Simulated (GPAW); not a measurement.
An input for GPAW 26.7.0 (CdS (honeycomb monolayer)):

```python
import json
import numpy as np
from gpaw.mpi import world
from gpaw.response.g0w0 import G0W0

gw = G0W0('full.gpw',
    filename='gw',
    kpts=[0],
    bands=(7, 11),
    ecut=40,
    nbands=97,
    truncation='2D',
    integrate_gamma='sphere',
    q0_correction=True,
    frequencies={'type': 'nonlinear', 'domega0': 0.15, 'omega2': 15.0},
    eta=0.1,
    nblocksmax=True)
gw.calculate()
res = {mode: {k: v for k, v in r.items() if k != 'sigma_eskwn'}
       for mode, r in gw.all_results.items()}

if world.rank == 0:
    with open('result.json', 'w') as f:
        json.dump(res, f, default=lambda x: x.tolist())
```

```sh
mpirun -n 8 gpaw python run.py
```

The stored states that it reads are on a 6×6×1 mesh. The cell holds 2 atoms: 1 Cd and 1 S. Cell: a = 4.136 Å, b = 4.136 Å, c = 11.400 Å, α = 90.0°, β = 90.0°, γ = 120.0°. Vacuum lies along c.

Estimate wall time and host memory on 8 MPI ranks of Arm Neoverse V1, shared host.

It took 19 s; on shared hardware allow 9.7 s to 39 s. Peak host memory was 2.4 GiB.

The screening grows as filled bands × empty bands × pairs of k points, times the square of the screening basis for the matrix.

[Paths, hosts, dates, memory and timing lines, banners, echoed tables and standing remarks are left out of the program output.]

[Logs are printed without paths, hosts, clocks, repeated set-up lines and the standing remarks that a program may print on its own settings, such as how far it seeks lower states.]

[Runs of the session that timed out or met a known fault of the program may be left out.]

[Hosts, paths, dates, database ids (printed as entryN), source tags and the programs' standing remarks are cut or masked in the printed files.]
